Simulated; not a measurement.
# Cs3Bi (model cell, started as anti-ReO3 type): phonon inputs changed

Aim: a phonon run on Cs3Bi (model cell, started as anti-ReO3 type) at the usual settings, then tests of other inputs against it.

Program: an electronic-structure code. Level of theory: DFT PBEsol, scalar-relativistic, plane waves, PAW. Results are calculated unless marked as measured.

This is a report of a sequence of runs, with most program output left out.

The structure was built from a prototype and need not be the compound's stable phase.

**1. The starting structure**

It takes space group Pm-3m (No. 221, cubic). The conventional cell has a = 7.577 Å, b = 7.577 Å, c = 7.577 Å, α = 90.00°, β = 90.00°, γ = 90.00°. Nearest to Bi lie 6 Cs at 3.79 Å. Cs has 2 Bi at 3.79 Å nearest. Farther neighbours are not listed.

As a file:

```cif
data_structure
_symmetry_space_group_name_H-M 'Pm-3m'
_symmetry_Int_Tables_number 221
_cell_length_a 7.5775
_cell_length_b 7.5775
_cell_length_c 7.5775
_cell_angle_alpha 90.000
_cell_angle_beta 90.000
_cell_angle_gamma 90.000
_cell_volume 435.08
loop_
_atom_site_label
_atom_site_type_symbol
_atom_site_symmetry_multiplicity
_atom_site_Wyckoff_symbol
_atom_site_fract_x
_atom_site_fract_y
_atom_site_fract_z
_atom_site_occupancy
Bi1 Bi 1 a 0.00000 0.00000 0.00000 1
Cs1 Cs 3 d 0.50000 0.00000 0.00000 1
```

**2. Phonons on a q mesh**

The cell comes from relaxations at this level that are not shown. The mesh has a single point along some directions, so zone-edge points there are not solved. Linear response on a 1×1×1 q mesh gives force constants as far as a supercell of that size would.

input.yaml reads:

```yaml
crystal:
  lattice:
    - [7.5774650022, 0.0, 0.0]
    - [0.0, 7.5774650022, 0.0]
    - [0.0, 0.0, 7.5774650022]
  atoms:
    - { symbol: Bi, position: [0.0, 0.0, 0.0] }
    - { symbol: Cs, position: [0.5, 0.0, 0.0] }
    - { symbol: Cs, position: [0.0, 0.5, 0.0] }
    - { symbol: Cs, position: [0.0, 0.0, 0.5] }
kpoints:
  mp_grid: { grid: [6, 6, 6] }
hamiltonian:
  xc: pbesol
scf:
  occupations: { method: methfessel_paxton, width: 0.15 }
output:
  eigenvalues: true
phonons:
  method: dfpt
  qmesh: [1, 1, 1]
  temperatures: { t_max: 1000, t_step: 50 }
  qpath:
    path:
      - [[0.0, 0.0, 0.0], [0.0, 0.5, 0.0], [0.5, 0.5, 0.0], [0.0, 0.0, 0.0], [0.5, 0.5, 0.5], [0.0, 0.5, 0.0]]
      - [[0.5, 0.5, 0.5], [0.5, 0.5, 0.0]]
    npoints: 10
```

Command:

```sh
$ dft run input.yaml --threads 4 --pin off --max-ram 7168MiB --backend cpu --events-out ev --progress --plain --runs-dir out
```

Wall time 1.7 min (4 threads of Arm Neoverse V2, shared host); peak memory 3.2 GiB; 6.5 min of CPU time.

This step gave:

- volume per atom: 108.8 Å³
- gap on the k-mesh: 0 eV
- sum-rule residual before enforcement: 2.79e-4 eV/Å²
- point group: m-3m
- highest optical mode at the zone centre (no LO-TO term): 71.78 cm⁻¹
- lowest optical zone-centre mode: 12.93 cm⁻¹
- lowest mode on the q mesh (acoustic modes at Γ apart): 12.93 cm⁻¹
- highest frequency at a solved wavevector (no LO-TO term at Γ): 71.78 cm⁻¹

Frequencies (cm⁻¹) solved at each irreducible wavevector; negative means imaginary. Frequencies by wavevector, by row:

```
q in reciprocal lattice units  star  mode 1  mode 2  mode 3  mode 4  mode 10  mode 11  mode 12
                        0 0 0     1       0       0       0    12.9     71.8     71.8     71.8
```

Symmetry leaves 1 wavevectors to solve. The lowest mode among them, the acoustic zeros apart, lies at Γ and is real, 12.9 cm⁻¹.

**3. Test: Fermi-Dirac smearing 0.25 eV**

The change under test: Fermi-Dirac smearing 0.25 eV. Smearing changes how the states near the Fermi level or the gap screen a displacement.

input.yaml: that of step 2 with these lines changed.

```diff
@@ -15,3 +15,3 @@
 scf:
-  occupations: { method: methfessel_paxton, width: 0.15 }
+  occupations: { method: fermi_dirac, width: 0.25 }
 output:
```

Wall time 2.1 min (4 threads); peak memory 3.5 GiB; 8 min of CPU time.

Numbers from this step:

```yaml
sum_rule_residual_before_enforcement: 1.37e-4 eV/Å²
highest_optical_mode_at_the_zone_centre_no_lo_to_term: 71.23 cm⁻¹
lowest_optical_zone_centre_mode: 14.22 cm⁻¹
lowest_mode_on_the_q_mesh_acoustic_modes_at_gamma_apart: 14.22 cm⁻¹
highest_frequency_at_a_solved_wavevector_no_lo_to_term_at_gamma: 71.23 cm⁻¹
```

Frequencies (cm⁻¹) solved at each irreducible wavevector; negative means imaginary. Frequencies by wavevector, by row:

```
q in reciprocal lattice units  star  mode 1  mode 2  mode 3  mode 4  mode 10  mode 11  mode 12
                        0 0 0     1       0       0       0    14.2     71.2     71.2     71.2
```

Patterns of degenerate modes are one choice out of their space. Modes at Γ, with each element's share of the kinetic energy:

```
mode  frequency (cm⁻¹)  symmetry  Bi %  Cs %
   1               0.0  acoustic    34    66
   2               0.0  acoustic    34    66
   3               0.0  acoustic    34    66
   4              14.2       T2u     0   100
   5              14.2       T2u     0   100
   6              14.2       T2u     0   100
   7              25.6       T1u    34    66
   8              25.6       T1u    34    66
   9              25.6       T1u    34    66
  10              71.2       T1u    32    68
  11              71.2       T1u    32    68
  12              71.2       T1u    32    68
```

Displacements in mode 6 (14.2 cm⁻¹), the largest set to 1:
```
Bi1  0.00  0.00  0.00
Cs2  0.00 -0.30 -1.00
Cs3 -0.69  0.00  1.00
Cs4  0.69  0.30  0.00
```

Displacements in mode 8 (25.6 cm⁻¹), the largest set to 1:
```
Bi1 -0.07  0.46  0.88
Cs2 -0.05 -0.52 -1.00
Cs3  0.07  0.32 -1.00
Cs4  0.07 -0.52  0.62
```

With Fermi-Dirac smearing 0.25 eV the modes on the same q mesh, paired by rank, move by up to 1.3 cm⁻¹.

**4. Test: Gaussian smearing 0.3 eV**

The change under test: Gaussian smearing 0.3 eV. Smearing changes how the states near the Fermi level or the gap screen a displacement.

input.yaml: that of step 3 with these lines changed.

```diff
@@ -15,3 +15,3 @@
 scf:
-  occupations: { method: fermi_dirac, width: 0.25 }
+  occupations: { method: gaussian, width: 0.3 }
 output:
```

It took 1.7 min on 4 threads; peak memory 3.2 GiB; 6.6 min of CPU time.

Numbers from this step:

```yaml
sum_rule_residual_before_enforcement: 2.75e-4 eV/Å²
highest_optical_mode_at_the_zone_centre_no_lo_to_term: 71.64 cm⁻¹
lowest_optical_zone_centre_mode: 13.84 cm⁻¹
lowest_mode_on_the_q_mesh_acoustic_modes_at_gamma_apart: 13.84 cm⁻¹
highest_frequency_at_a_solved_wavevector_no_lo_to_term_at_gamma: 71.64 cm⁻¹
```

Frequencies (cm⁻¹) solved at each irreducible wavevector; negative means imaginary. Frequencies by wavevector, by row:

```
q in reciprocal lattice units  star  mode 1  mode 2  mode 3  mode 4  mode 10  mode 11  mode 12
                        0 0 0     1       0       0       0    13.8     71.6     71.6     71.6
```

Patterns of degenerate modes are one choice out of their space. Modes at Γ, with each element's share of the kinetic energy:

```
mode  frequency (cm⁻¹)  symmetry  Bi %  Cs %
   1               0.0  acoustic    34    66
   2               0.0  acoustic    34    66
   3               0.0  acoustic    34    66
   4              13.8       T2u     0   100
   5              13.8       T2u     0   100
   6              13.8       T2u     0   100
   7              26.0       T1u    34    66
   8              26.0       T1u    34    66
   9              26.0       T1u    34    66
  10              71.6       T1u    31    69
  11              71.6       T1u    31    69
  12              71.6       T1u    31    69
```

With Gaussian smearing 0.3 eV the modes on the same q mesh, paired by rank, move by up to 1.3 cm⁻¹.

**5. Test: another q mesh**

The change under test: another q mesh. The response couples k to k + q. Against the base run the input also has a cap on SCF iterations.

input.yaml: that of step 4 with these lines changed.

```diff
@@ -15,3 +15,4 @@
 scf:
-  occupations: { method: gaussian, width: 0.3 }
+  occupations: { method: methfessel_paxton, width: 0.15 }
+  max_iter: 50
 output:
@@ -20,3 +21,3 @@
   method: dfpt
-  qmesh: [1, 1, 1]
+  qmesh: [5, 5, 5]
   temperatures: { t_max: 1000, t_step: 50 }
```

Wall time 28 s (4 threads); peak memory 2 GiB.

The run ended with an error after its SCF cycle had converged; no result of it is taken.

The fault put into the input: a q mesh that the k mesh doesn't hold.

**6. Outcome**

- highest optical mode at the zone centre (no LO-TO term), base: 71.8 cm⁻¹
- lowest optical zone-centre mode, base: 12.9 cm⁻¹
- highest optical mode at the zone centre (no LO-TO term), Fermi-Dirac smearing 0.25 eV: 71.2 cm⁻¹
- lowest optical zone-centre mode, Fermi-Dirac smearing 0.25 eV: 14.2 cm⁻¹
- highest optical mode at the zone centre (no LO-TO term), Gaussian smearing 0.3 eV: 71.6 cm⁻¹
- lowest optical zone-centre mode, Gaussian smearing 0.3 eV: 13.8 cm⁻¹

Of the tests that ran, the largest move (1.3 cm⁻¹) comes with Fermi-Dirac smearing 0.25 eV. With Fermi-Dirac smearing 0.25 eV the modes on the same q mesh, paired by rank, move by up to 1.3 cm⁻¹. With Gaussian smearing 0.3 eV the modes on the same q mesh, paired by rank, move by up to 1.3 cm⁻¹. With another q mesh the run ended with an error: a q mesh that the k mesh doesn't hold. The q mesh is too sparse to interpolate, so only the solved wavevectors are given. With no gap, or one that is small against the smearing, the frequencies hang on the k mesh and the smearing, most of all near Kohn anomalies. Spin-orbit coupling is left out, which can matter for the heavy elements here. The starting cell was built on a prototype and not taken from a measurement, so the phase need not exist. These are harmonic frequencies at zero temperature: anharmonic shifts, linewidths and thermal expansion are left out.

[Logs are printed without paths, hosts, clocks, repeated set-up lines and the standing remarks that a program may print on its own settings, such as how far it seeks lower states.]

[Hosts, paths, dates, database ids (printed as entryN), source tags and the programs' standing remarks are cut or masked in the printed files.]
